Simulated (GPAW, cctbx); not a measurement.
# ZnS under hydrostatic strain (PBE): the 111 structure factor

Question: how do the X-ray and electron structure factors of 111 follow the lattice constant, and does the bonding part keep its size?

ZnS (F-43m, 8 atoms in the cube) is run at 7 fixed lattice constants; settings at the smallest: PBE, 600 eV, 8×8×8 k-points, Fermi–Dirac width 0.02 eV. All densities: GPAW, PBE, all-electron density rebuilt from PAW, static atoms, no spin–orbit coupling; “free” means superposed spherical PBE atoms. F and V are absolute values.

```csv
a (Å),d (Å),F free (e),F crystal (e),ΔF (e),V free (V),V crystal (V),Δρ at the bond midpoint (e/Å³)
5.2320,3.0207,112.98,113.14,+0.16,6.931,6.827,+0.11
5.3846,3.1088,113.88,113.99,+0.12,6.474,6.385,+0.10
5.4500,3.1466,114.24,114.34,+0.10,6.290,6.207,+0.10
5.5208,3.1874,114.63,114.71,+0.08,6.099,6.022,+0.09
5.5917,3.2284,115.02,115.07,+0.06,5.915,5.845,+0.09
5.6680,3.2724,115.41,115.44,+0.03,5.724,5.661,+0.08
```

**Problem.** Fit |V(111)| of the crystal against a and predict it at a = 5.3137 Å.

Take x = a − 5.5. Least squares by hand for |V| = A + B·x, n = 6: Σx = -0.15290, Σy = 36.9470, Σx² = 0.124707, Σxy = -1.2645. B = (nΣxy − ΣxΣy)/(nΣx² − (Σx)²) = -2.6735, A = (Σy − BΣx)/n = 6.0897. Residuals: +0.021, -0.013, -0.016, -0.012, 0.000, +0.020 V.

At x = -0.1863 the line gives 6.588 V.

A parabola through the same points has an x² coefficient of +0.7770 (r.m.s. residual 0.000, against 0.015 for the line) and gives 6.586 V.

The withheld run gives 6.585 V: the line misses by +0.003 and the parabola by +0.001 V, on a range of 1.166 V across the series. The line's close hit is chance: its residuals are curved and cross zero near this point. Its full row: a (Å) 5.3137, d (Å) 3.0679, F free (e) 113.47, F crystal (e) 113.61, ΔF (e) +0.14, V free (V) 6.682, V crystal (V) 6.585, Δρ at the bond midpoint (e/Å³) +0.10.

|V| falls by 0.146 V, or 2.3 %, for each per cent of expansion. The bonding part ΔF goes from +0.16 e at the smallest cell to +0.03 e at the largest, so it shrinks as the cell expands. In V it is worth -1.5 to -1.1 %.

Measured cost of this study's runs, whether or not they are used above (ZnS), all on 1 thread of Intel Xeon at 2.80GHz (Skylake/Cascade Lake), shared host:

| program | run | level | atoms | k-mesh | cutoff | runs | wall time |
| --- | --- | --- | --- | --- | --- | --- | --- |
| GPAW | SCF and density | PBE | 2 | 8×8×8 | 600 eV | 1 | 28 s |
| cctbx | structure factors | – | – | – | – | 7 | 0.78 to 1.4 s each |
| GPAW | SCF and density | PBE | 2 | 7×7×7 | 600 eV | 6 | 23 to 30 s each |

Each time is that of one step. Some steps read the files of earlier runs, which need not all be listed here.

[Logs are printed without paths, hosts, clocks, repeated set-up lines and the standing remarks that a program may print on its own settings, such as how far it seeks lower states.]
